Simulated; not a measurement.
## TaGe2N4 monolayer: dipole of the cell against applied field, fitted and tested on a withheld row

System: TaGe2N4 monolayer, 4 N, 2 Ge and 1 Ta in the cell. Cell as run: a = 3.030, b = 3.030, c = 25.377 Å, angles 90.0, 90.0, 120.0°, 7 atoms. From the study “TaGe2N4 monolayer in a perpendicular field”.

Method: plane-wave DFT, PBEsol-D3(BJ), built-in PAW; response to a field along the normal, atoms held. The program's warnings: xc potential rough in thin density. There is no gap over 0.03 eV, with or without the field. For an open d or f shell that can be the fault of a semilocal functional without a Hubbard term. Spin-orbit coupling is left out, which matters for the bands of elements this heavy. The outer anions sit over the metal atoms, one of several polytypes of such layers and not the lowest for every compound.

Computed values, one withheld:

| applied field (V/Å) | dipole of the cell (e·Å) |
| --- | --- |
| -0.2 | -0.0730 |
| -0.1 | ? |
| 0 | 0.0000 |
| 0.1 | 0.0365 |
| 0.2 | 0.0730 |
| 0.35 | 0.1278 |

**Question.** What dipole of the cell should the row at applied field = -0.1 V/Å hold? Fit a suitable law to the other rows.

**Law.** In a weak field the induced dipole is proportional to the field, so the points should lie on a straight line whose intercept is the permanent dipole. In symbols, p = c0 + c1 F, with dipole of the cell in e·Å.

**Fit.** Least squares on 5 rows: the means are 0.09 for F and 0.03286 for the value; the sums about the means are Sxx = 0.172 and Sxy = 0.062793. So c1 = Sxy/Sxx = 0.365076 and c0 = 0.03286 − c1 × 0.09 = 3.1977e-6.

| applied field (V/Å) | computed | fit | computed − fit |
| --- | --- | --- | --- |
| -0.2 | -0.0730 | -0.07301 | 0.00001 |
| 0 | 0.0000 | 0.00000 | 0.00000 |
| 0.1 | 0.0365 | 0.03651 | -0.00001 |
| 0.2 | 0.0730 | 0.07302 | -0.00002 |
| 0.35 | 0.1278 | 0.12778 | 0.00002 |

The slope, 0.365 e Å²/V, is the response of the cell; times 14.40 eV Å it is a polarisability volume α of 5.26 Å³. Over the cell's area of 7.951 Å², 4πα/A = 8.31 Å, which in a slab model is d (1 − 1/ε).

**Prediction.** At applied field = -0.1 V/Å the law predicts -0.03650 e·Å. The computed value is -0.0365 e·Å, within one unit of its last digit of the prediction. The row lies between fitted rows, so this is an interpolation. The miss is of the size of the rounding of the printed values.

Measured cost of this study's runs, whether or not they are used above (PBEsol-D3(BJ), spin-polarised, TaGe2N4, 7 atoms, k-mesh 18×18×1, cutoff 420 eV), all on 4 threads of Intel Xeon Platinum 8488C (Sapphire Rapids), shared host:

| run | runs | wall time |
| --- | --- | --- |
| SCF, bands and DOS | 2 | 42 to 43 s each |
| SCF and bands | 4 | 25 s each |

[Hosts, paths, dates, database ids (printed as entryN), source tags and the programs' standing remarks are cut or masked in the printed files.]

[Maps of the electrostatic potential energy from the program leave out the sawtooth potential of an applied field or a dipole correction, so their vacuum need not be flat; planar profiles and work functions include it.]
